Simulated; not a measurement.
## The 1T-PdSTe monolayer under a gate

How does the 1T-PdSTe monolayer take up charge from its gate?

Method: plane-wave DFT, PBE-D3(BJ), built-in PAW.

### Step 1. The structure

The cell holds 3 atoms: 1 Te, 1 Pd and 1 S. Its edges and angles: a = 3.790 Å, b = 3.790 Å, c = 35.791 Å, α = 90.0°, β = 90.0°, γ = 120.0°. Vacuum lies along c.

As a file:

```cif
data_structure
_symmetry_space_group_name_H-M 'P 1'
_symmetry_Int_Tables_number 1
_cell_length_a 3.7900
_cell_length_b 3.7900
_cell_length_c 35.7910
_cell_angle_alpha 90.000
_cell_angle_beta 90.000
_cell_angle_gamma 120.000
_cell_volume 445.23
loop_
_atom_site_label
_atom_site_type_symbol
_atom_site_fract_x
_atom_site_fract_y
_atom_site_fract_z
_atom_site_occupancy
Te1 Te 0.66667 0.33333 0.46660 1
Pd2 Pd 0.00000 0.00000 0.50841 1
S3 S 0.33333 0.66667 0.53340 1
```

### Step 2. Relaxation

The starting cell is a guess, so the in-plane lattice and the atoms are relaxed first, with the slab cut off from its images along the normal.

input.yaml reads:

```yaml
crystal:
  lattice:
    - [3.79, 0.0, 0.0]
    - [-1.895, 3.2822362803, 0.0]
    - [0.0, 0.0, 35.7910125278]
  atoms:
    - { symbol: Te, position: [0.6666666667, 0.3333333333, 0.4665975847] }
    - { symbol: Pd, position: [0.0, 0.0, 0.5084121418] }
    - { symbol: S, position: [0.3333333333, 0.6666666667, 0.5334024153] }
  periodic: [true, true, false]
kpoints:
  mp_grid: { grid: [12, 12, 1] }
hamiltonian:
  xc: pbe
  dispersion: d3bj
scf:
  occupations: { method: fermi_dirac, width: 0.05 }
  convergence: { dr2_threshold: 1.0e-09 }
relax:
  f_tol: 0.004
  max_steps: 90
  cell: {}
output:
  write_potential: true
  write_density: true
  volumetric_format: npy
```

The run is started by

```console
> dft run input.yaml --threads 4 --pin off --max-ram 6144MiB --backend cpu --events-out ev --progress --plain --runs-dir out
```

Numbers of over 12 decimals in the logs are rounded to 6 here.

Log:

```text
Warning: relax.cell: scf.convergence.dr2_threshold = 1e-9 eV is looser than the 1.9539239782e-10 eV advised for a relaxation that steers and ends on the stress (1e-10 eV for each atom of the cell: 3, times the square of relax.cell.stress_2d_tol = 0.05 N/m over 12.4 Å (the atoms' height at the walk's start and 5 Å past either face), 4.035e-2 GPa, over a crystal's default 0.05). What an SCF threshold leaves in a stress goes as its square root, and in the free energy as the threshold itself, and one threshold admits the most on a small cell: [figures from the program's tests cut] Set scf.convergence.dr2_threshold to 1.9539239782e-10 eV or tighter. [rest of the remark cut]
Engine: dft, aarch64-unknown-linux-gnu
Pseudopotentials: kind: paw
Pseudopotential: Te, paw, valence charge 16, recommended cutoff 420 eV (normal), Te.paw
Pseudopotential: Pd, paw, valence charge 18, recommended cutoff 420 eV (normal), Pd.paw
Pseudopotential: S, paw, valence charge 6, recommended cutoff 420 eV (normal), S.paw
Functional definition: PBE
  parameter kappa = 0.804
  parameter beta = 0.066725
  exchange = pbe_x(kappa = kappa, mu = beta*pi^2/3)
  correlation = pbe_c(beta = beta)
Crystal: 3 atoms, lattice volume = 445.229 Å³
Basis set: ecut = 420 eV, 8723 PW (Γ), exchange–correlation on 54×54×480 points (8 copies of the dense FFT grid, shifted against one another)
Bands: 24, of which v1, the nominal top of the filled ones, is band 20 counted from 1 (19 counted from 0)
Symmetry: 6 space group operations
Space group: P3m1 (ITA 156), of the structure as read, at distance tolerance 7.6e-5 Å
k-points: 19 of 144 (time reversal used)
Non-local potential: Te, projectors of the file, l = 0: 2, l = 1: 2, l = 2: 2, l = 3: 2
Non-local potential: Pd, projectors of the file, l = 0: 2, l = 1: 2, l = 2: 2, l = 3: 1
Non-local potential: S, projectors of the file, l = 0: 2, l = 1: 2, l = 2: 2
PAW form: soft (Blöchl's): semilocal exchange-correlation on the pseudo side does not see the compensation charge
PAW one-centre angular grid: Te, 590 points (default); XC on 64 Gauss nodes
PAW one-centre angular grid: Pd, 590 points (default); XC on 64 Gauss nodes
PAW one-centre angular grid: S, 110 points (default); XC on 64 Gauss nodes
Initial density: superposition of atomic densities (neutral atoms: chi_scale 0, normalization atom), corrected by the library's trained network
Initial wavefunctions: pseudopotential atomic-orbital guess
Functional: x = pbe(κ = 0.804, μ = 0.219515), c = pbe(β = 0.066725)
SCF iter   1: F=—  HF=-14855.918934 eV  |F-HF|=—  |Δ(HF+E_count)|=         —  Δρ=1.80e-3  dr2=7.95e-2  ethr=1.77e-3  ⟨swp⟩=17.5  Hψ=4038  notcnv=0
preconditioner: auto → LDOS  [insulator: Δε(μ)=0.145 eV  Ē_g=8.279 eV  σ=0.050 eV  W_gap=0.60  n_scr=20 (ndim 8)  ℏωp=8.3 eV  f_vac=0.819  D(μ)=1.21/eV (n_scr^D=6)  ε∞_Penn≈2.0  β→1.0]
SCF iter   2: F=—  HF=-14855.923731 eV  |F-HF|=—  |Δ(HF+E_count)|=   4.80e-3  Δρ=1.91e-3  dr2=9.16e-2  ethr=1.99e-4  ⟨swp⟩=5.1  Hψ=1324  notcnv=0
SCF iter   3: F=—  HF=-14855.914273 eV  |F-HF|=—  |Δ(HF+E_count)|=   9.46e-3  Δρ=2.16e-4  dr2=1.79e-4  ethr=1.99e-4  ⟨swp⟩=3.4  Hψ=690  notcnv=0
SCF iter   4: F=—  HF=-14855.914737 eV  |F-HF|=—  |Δ(HF+E_count)|=   4.64e-4  Δρ=1.37e-4  dr2=1.81e-4  ethr=4.48e-7  ⟨swp⟩=4.0  Hψ=1225  notcnv=0
SCF iter   5: F=—  HF=-14855.914713 eV  |F-HF|=—  |Δ(HF+E_count)|=   2.36e-5  Δρ=3.84e-5  dr2=2.75e-5  ethr=4.48e-7  ⟨swp⟩=3.1  Hψ=992  notcnv=0
SCF iter   6: F=—  HF=-14855.914690 eV  |F-HF|=—  |Δ(HF+E_count)|=   2.36e-5  Δρ=9.54e-6  dr2=1.29e-6  ethr=6.87e-8  ⟨swp⟩=2.7  Hψ=773  notcnv=0
SCF iter   7: F=—  HF=-14855.914732 eV  |F-HF|=—  |Δ(HF+E_count)|=   4.25e-5  Δρ=3.97e-6  dr2=1.38e-7  ethr=3.23e-9  ⟨swp⟩=3.7  Hψ=1077  notcnv=0
SCF iter   8: F=—  HF=-14855.914732 eV  |F-HF|=—  |Δ(HF+E_count)|=   6.58e-8  Δρ=1.01e-6  dr2=6.35e-9  ethr=3.46e-10  ⟨swp⟩=3.6  Hψ=1016  notcnv=0
SCF iter   9: F=-14855.914732 eV  HF=-14855.914732 eV  |F-HF|=2.54e-9  |Δ(HF+E_count)|=   1.90e-8  Δρ=2.51e-7  dr2=6.82e-10  ethr=2.50e-12  ⟨swp⟩=12.4  Hψ=3688  notcnv=0
SCF 1 converged in 9 iterations: F = -14855.914732 eV  dr2 = 6.82e-10
  greatest PAW one-centre occupation: 0.999 electrons in one spin orbital (limit 2), on the Pd atom at site 1 (counted from 0), in its partial waves of l = 0
relax step   1: F+E_penalty+E_count = -14855.91473230 eV  Δ(F+E_penalty+E_count) = +0.000e0 eV  max|allowed force component| = 1.902e0 eV/Å  Δτ_max = 0.0000 Å  P = +2.381 N/m  Ω = 445.229 Å³  fix = [c, alpha, beta]  reactions: c +0.000 N/m  (9 SCF iters, accepted)
Crystal: 3 atoms, lattice volume = 437.843 Å³
Basis set: ecut = 420 eV, 8579 PW (Γ), exchange–correlation on 54×54×480 points (8 copies of the dense FFT grid, shifted against one another)
Initial density: handed on by an earlier stage of this run
Initial wavefunctions: those handed on with the density
iter 1 solved again at ethr=3.02e-4 eV; its pass at ethr=3.10e-3 eV (dr2=1.21e-1 eV) is discarded
SCF iter   1: F=—  HF=-14856.201713 eV  |F-HF|=—  |Δ(HF+E_count)|=         —  Δρ=7.72e-3  dr2=1.21e-1  ethr=3.02e-4  ⟨swp⟩=2.1  Hψ=3752  notcnv=0
preconditioner: auto → LDOS  [insulator: Δε(μ)=0.261 eV  Ē_g=7.962 eV  σ=0.050 eV  W_gap=0.86  n_scr=20 (ndim 8)  ℏωp=8.3 eV  f_vac=0.811  D(μ)=0.17/eV (n_scr^D=2)  ε∞_Penn≈2.1  β→1.0]
SCF iter   2: F=—  HF=-14856.217053 eV  |F-HF|=—  |Δ(HF+E_count)|=   1.53e-2  Δρ=5.04e-3  dr2=1.86e-1  ethr=3.01e-4  ⟨swp⟩=3.6  Hψ=1034  notcnv=0
SCF iter   3: F=—  HF=-14856.182384 eV  |F-HF|=—  |Δ(HF+E_count)|=   3.47e-2  Δρ=1.60e-3  dr2=3.00e-2  ethr=3.01e-4  ⟨swp⟩=3.8  Hψ=1118  notcnv=0
SCF iter   4: F=—  HF=-14856.179909 eV  |F-HF|=—  |Δ(HF+E_count)|=   2.47e-3  Δρ=4.92e-4  dr2=1.08e-3  ethr=7.50e-5  ⟨swp⟩=1.9  Hψ=728  notcnv=0
SCF iter   5: F=—  HF=-14856.179928 eV  |F-HF|=—  |Δ(HF+E_count)|=   1.96e-5  Δρ=2.04e-4  dr2=6.05e-4  ethr=2.69e-6  ⟨swp⟩=3.1  Hψ=938  notcnv=0
SCF iter   6: F=—  HF=-14856.179874 eV  |F-HF|=—  |Δ(HF+E_count)|=   5.48e-5  Δρ=7.55e-5  dr2=3.70e-5  ethr=1.51e-6  ⟨swp⟩=1.8  Hψ=540  notcnv=0
SCF iter   7: F=—  HF=-14856.179845 eV  |F-HF|=—  |Δ(HF+E_count)|=   2.82e-5  Δρ=2.69e-5  dr2=4.35e-6  ethr=9.25e-8  ⟨swp⟩=3.3  Hψ=974  notcnv=0
SCF iter   8: F=—  HF=-14856.179842 eV  |F-HF|=—  |Δ(HF+E_count)|=   3.68e-6  Δρ=9.53e-6  dr2=5.99e-7  ethr=1.09e-8  ⟨swp⟩=2.7  Hψ=830  notcnv=0
SCF iter   9: F=—  HF=-14856.179891 eV  |F-HF|=—  |Δ(HF+E_count)|=   4.91e-5  Δρ=1.65e-6  dr2=2.71e-8  ethr=1.50e-9  ⟨swp⟩=3.5  Hψ=1006  notcnv=0
SCF iter  10: F=—  HF=-14856.179891 eV  |F-HF|=—  |Δ(HF+E_count)|=   5.86e-9  Δρ=6.11e-7  dr2=1.26e-9  ethr=6.77e-11  ⟨swp⟩=3.3  Hψ=919  notcnv=0
[...]
SCF iter  10: F=—  HF=-14856.181392 eV  |F-HF|=—  |Δ(HF+E_count)|=   4.31e-5  Δρ=7.44e-7  dr2=3.96e-9  ethr=1.43e-9  ⟨swp⟩=3.3  Hψ=939  notcnv=0
SCF iter  11: F=-14856.181392 eV  HF=-14856.181392 eV  |F-HF|=8.59e-10  |Δ(HF+E_count)|=   1.31e-9  Δρ=2.14e-7  dr2=2.03e-10  ethr=2.50e-12  ⟨swp⟩=13.2  Hψ=3853  notcnv=0
SCF 3 converged in 11 iterations: F = -14856.181392 eV  dr2 = 2.03e-10
relax step   3: F+E_penalty+E_count = -14856.18139179 eV  Δ(F+E_penalty+E_count) = -1.501e-3 eV  max|allowed force component| = 4.372e-1 eV/Å  Δτ_max = 0.0449 Å  P = +0.589 N/m  Ω = 434.047 Å³  energy of the carried Pulay correction = +3.727e-4 eV  fix = [c, alpha, beta]  reactions: c +0.000 N/m  (11 SCF iters, accepted)
[...]
relax step   4: F+E_penalty+E_count = -14856.19010091 eV  Δ(F+E_penalty+E_count) = -8.709e-3 eV  max|allowed force component| = 1.799e-2 eV/Å  Δτ_max = 0.0233 Å  P = -0.107 N/m  Ω = 435.162 Å³  energy of the carried Pulay correction = +3.351e-4 eV  fix = [c, alpha, beta]  reactions: c -0.000 N/m  (9 SCF iters, accepted)
[...]
relax step   5: F+E_penalty+E_count = -14856.19013921 eV  Δ(F+E_penalty+E_count) = -3.829e-5 eV  max|allowed force component| = 1.237e-2 eV/Å  Δτ_max = 0.0022 Å  P = -0.015 N/m  Ω = 434.933 Å³  energy of the carried Pulay correction = +3.428e-4 eV  fix = [c, alpha, beta]  reactions: c -0.000 N/m  (6 SCF iters, accepted)
[...]
relax step   6: F+E_penalty+E_count = -14856.19020867 eV  Δ(F+E_penalty+E_count) = -6.946e-5 eV  max|allowed force component| = 2.023e-3 eV/Å  Δτ_max = 0.0032 Å  P = +0.002 N/m  Ω = 434.234 Å³  energy of the carried Pulay correction = +3.663e-4 eV  fix = [c, alpha, beta]  reactions: c +0.000 N/m  (8 SCF iters, accepted)
Initial wavefunctions: pseudopotential atomic-orbital guess (no wavefunctions were taken with the density)
iter 1 solved again at ethr=2.18e-6 eV; its pass at ethr=3.10e-3 eV (dr2=8.70e-4 eV) is discarded
SCF iter   1: F=—  HF=-14856.189840 eV  |F-HF|=—  |Δ(HF+E_count)|=         —  Δρ=1.51e-5  dr2=1.82e-7  ethr=2.18e-6  ⟨swp⟩=4.8  Hψ=5670  notcnv=0
eigensolver tolerance schedule: the retry pair's looser diagonalisation over-reported the residual by 4772.42 of it (diagonalisation noise at an unbounded share of the residual, at the tolerance the schedule requests for it); recorded, not acted on — ethr = c·dr2/N_el stays at c = 1.0e-1
preconditioner: auto → LDOS  [insulator: Δε(μ)=0.296 eV  Ē_g=8.069 eV  σ=0.050 eV  W_gap=0.90  n_scr=20 (ndim 8)  ℏωp=8.4 eV  f_vac=0.812  D(μ)=0.12/eV (n_scr^D=2)  ε∞_Penn≈2.1  β→1.0]
SCF iter   2: F=—  HF=-14856.189860 eV  |F-HF|=—  |Δ(HF+E_count)|=   2.01e-5  Δρ=5.78e-6  dr2=1.69e-7  ethr=4.56e-10  ⟨swp⟩=5.3  Hψ=1550  notcnv=0
SCF iter   3: F=—  HF=-14856.189860 eV  |F-HF|=—  |Δ(HF+E_count)|=   4.78e-8  Δρ=3.21e-6  dr2=5.07e-8  ethr=4.22e-10  ⟨swp⟩=2.5  Hψ=910  notcnv=0
SCF iter   4: F=—  HF=-14856.189860 eV  |F-HF|=—  |Δ(HF+E_count)|=  8.89e-10  Δρ=5.14e-7  dr2=2.94e-9  ethr=1.27e-10  ⟨swp⟩=3.8  Hψ=1063  notcnv=0
iter 5 met the thresholds in force, and the SCF goes on: an eigenvalue changes by 2.71 meV, over its tolerance of 1.07 meV (output.eigenvalues, Limitations)
SCF iter   5: F=-14856.189860 eV  HF=-14856.189860 eV  |F-HF|=5.13e-10  |Δ(HF+E_count)|=  8.95e-10  Δρ=1.95e-7  dr2=4.22e-10  ethr=2.50e-12  ⟨swp⟩=18.1  Hψ=4066  notcnv=0
iter 6 met the thresholds in force, and the SCF goes on: an eigenvalue changes by 1.33 meV, over its tolerance of 1.02 meV (output.eigenvalues, Limitations)
SCF iter   6: F=-14856.189860 eV  HF=-14856.189860 eV  |F-HF|=4.60e-10  |Δ(HF+E_count)|=  4.44e-10  Δρ=7.06e-8  dr2=1.99e-11  ethr=1.05e-12  ⟨swp⟩=8.2  Hψ=3002  notcnv=0
Mixer restart at iter 6: flushing history
SCF iter   7: F=-14856.189860 eV  HF=-14856.189860 eV  |F-HF|=2.84e-10  |Δ(HF+E_count)|=  5.09e-10  Δρ=2.08e-7  dr2=3.20e-10  ethr=1.00e-12  ⟨swp⟩=8.5  Hψ=3013  notcnv=0
SCF 7 converged in 7 iterations: F = -14856.189860 eV  dr2 = 3.20e-10
relax step   7: F+E_penalty+E_count = -14856.18986042 eV  Δ(F+E_penalty+E_count) = +3.482e-4 eV  max|allowed force component| = 1.962e-3 eV/Å  Δτ_max = 0.0000 Å  P = +0.001 N/m  Ω = 434.234 Å³  fix = [c, alpha, beta]  reactions: c +0.000 N/m  stress off target by 1.30e-3 N/m on what of the cell is left free  SCF on the basis re-selected at this cell (its energy is not comparable with the rows above)  (7 SCF iters)
basis re-selected at this cell: Δ(F+E_penalty+E_count) = +3.482e-4 eV, ΔP = -0.000 N/m vs the last step (what re-selecting the basis moved, of the pressure what is left beyond the Pulay correction that the steps carried, after the strain that the cell walked since its last selection, with what the two solves' SCF thresholds leave and, on support functions, any second-order correction that the steps lacked; it is no m [...]
WARN: The input density's exchange-correlation potential varies sharply where the density is thin. Do not read a vacuum level from v_tot or v_xc, or from such a field of the output density. On a cell that repeats whose density bears no net charge and no dipole along the vacuum's axis use v_es (v_loc + v_h of the components); under efield.dipole_correction with no amplitude use v_es + v_field, which holds any external [...]
SCF converged after 7 iterations
an eigenvalue changed by more than its tolerance at an iteration that met the thresholds in force, so the SCF went on 2 times, its first undamped step at iteration 6: the last check found none over its tolerance
Free energy (F): -14856.189860 eV
Harris-Foulkes:  -14856.189860 eV  (|F-HF|=2.84e-10)
Internal energy: -14856.188271 eV  (E = F + TS)
E sigma→0 (E₀):  -14856.189066 eV
Entropy (-TS):   -0.001590 eV (-0.530 meV/atom)
Fermi energy:    -5.167133 eV
--- Per-component energies (eV) ---
  E_band       = -1163.214776
  E_kinetic    = 798.472696
  E_local      = -95704.177853  (includes V_loc(G=0)·N_el)
  E_nonlocal   = -65.881597
  E_hartree    = 47461.789792
  E_xc         = -389.357280
  E_vxc        = -402.241874  (∫ρ·V_xc dr)
  E_paw        = -9011.943252  (= ΣΔE_a)
  E_vpaw       = -712.966952  (= ΣTr[D̂ρ^β])
  E_aug_tail   = 0.000022  (compensation charges beyond the density's cutoff)
  E_ewald      = 42055.801002
  E_disp       = -0.891800  (pairwise vdW)
  E_smearing   = -0.001590  (= −TS)
  E_closure    = -0.000000  (closes the sum)
  Σ components = -14856.189860   (vs F -14856.189860, Δ=0.00e0)
--- Forces (eV/Å), atoms counted from 1 ---
  atom   1  Te     0.00000000    -0.00000000    -0.00183649
  atom   2  Pd    -0.00000000     0.00000000     0.00196172
  atom   3  S     -0.00000000     0.00000000    -0.00012681
  max |Σ_I F_I| component: 1.59e-6 eV/Å
--- 2D stress c σ (N/m, compression-positive) ---
        0.001297      -0.000000      -0.000000
       -0.000000       0.001297      -0.000000
       -0.000000      -0.000000       0.000000
  P = ½ c Tr σ = 0.0013 N/m
--- Band table (eV; the first three rows and the last of 19) ---
  k-point 0: bands = [... 16 lower, -7.2774, -5.9352, -5.3165, -5.3165, -3.0826, -3.0826, -1.4107, -0.5115]
  k-point 1: bands = [... 16 lower, -7.3029, -5.9461, -5.4920, -5.3695, -3.5573, -3.1871, -1.2828, -0.3876]
  k-point 2: bands = [... 16 lower, -7.4646, -6.2120, -5.5677, -5.5607, -4.4206, -3.3818, -0.9576, -0.0677]
  k-point 18: bands = [... 16 lower, -8.5093, -7.5706, -7.1561, -6.8056, -5.0201, -3.8815, 0.3043, 1.4275]
  the weakly bound empty levels are not read free of the cell's end (no_gap_told)
--- Relaxed structure (6 steps of the walk, 6 accepted, 1 SCFs on fresh bases) ---
  F+E_penalty+E_count = -14856.18986042 eV   max|allowed force component| = 1.962e-3 eV/Å   (the final SCF, on the basis selected at the relaxed cell)
  cell:  # Å, volume = 434.2340 Å³
    - [3.742912, 0.0, 0]
    - [-1.871456, 3.241457, 0]
    - [0, 0, 35.7910125278]
  atoms:
    - { symbol: Te, position: [0.666667, 0.333333, 0.464120] }
    - { symbol: Pd, position: [0, 0, 0.505518] }
    - { symbol: S, position: [0.333333, 0.666667, 0.538774] }
```

Run time: 39 s. Hardware: 4 threads of Arm Neoverse V1, shared host; peak memory 0.8 GiB.

Step by step:

```
step  energy less that of the first step (eV)  largest force component (eV/Å)  volume (Å³)
   1                                   0.0000                          1.9018       445.23
   2                                  -0.2652                          0.3633       437.84
   3                                  -0.2667                          0.4372       434.05
   4                                  -0.2754                          0.0180       435.16
   5                                  -0.2754                          0.0124       434.93
   6                                  -0.2755                          0.0020       434.23
  7*                                  -0.2751                          0.0020       434.23
```

Relaxation steps marked * repeat the geometry before them on a plane-wave basis chosen anew for their cell, so energy and pressure can jump there.

Forces are held to the 6 operations that the run works with; a distortion that breaks them can't arise in this run.

| cell as run | before | after | change |
| --- | --- | --- | --- |
| a (Å) | 3.790 | 3.743 | -1.2 % |
| b (Å) | 3.790 | 3.743 | -1.2 % |

The atoms that moved most (Å, along periodic axes as changes of fractional coordinates times the final cell, across vacuum about the mean position):

```
atom     dx     dy      dz  length
  S3  0.000  0.000   0.192   0.192
 Pd2  0.000  0.000  -0.104   0.104
 Te1  0.000  0.000  -0.089   0.089
```

The relaxed structure:

```xyz
3
Lattice="3.7429 0.0000 0.0000 -1.8715 3.2415 0.0000 0.0000 0.0000 35.7910" Properties=species:S:1:pos:R:3
Te    1.8715    1.0805   16.6113
Pd    0.0000    0.0000   18.0930
S     0.0000    2.1610   19.2833
```

This step gave:

- energy at zero smearing: -14856.1891 eV

The lattice constant a goes from 3.790 to 3.743 Å.

(Continued in part 2 of 3.)

[Logs are printed without paths, hosts, clocks, repeated set-up lines and the standing remarks that a program may print on its own settings, such as how far it seeks lower states.]

[Hosts, paths, dates, database ids (printed as entryN), source tags and the programs' standing remarks are cut or masked in the printed files.]

[Maps of the electrostatic potential energy from the program leave out the sawtooth potential of an applied field or a dipole correction, so their vacuum need not be flat; planar profiles and work functions include it.]
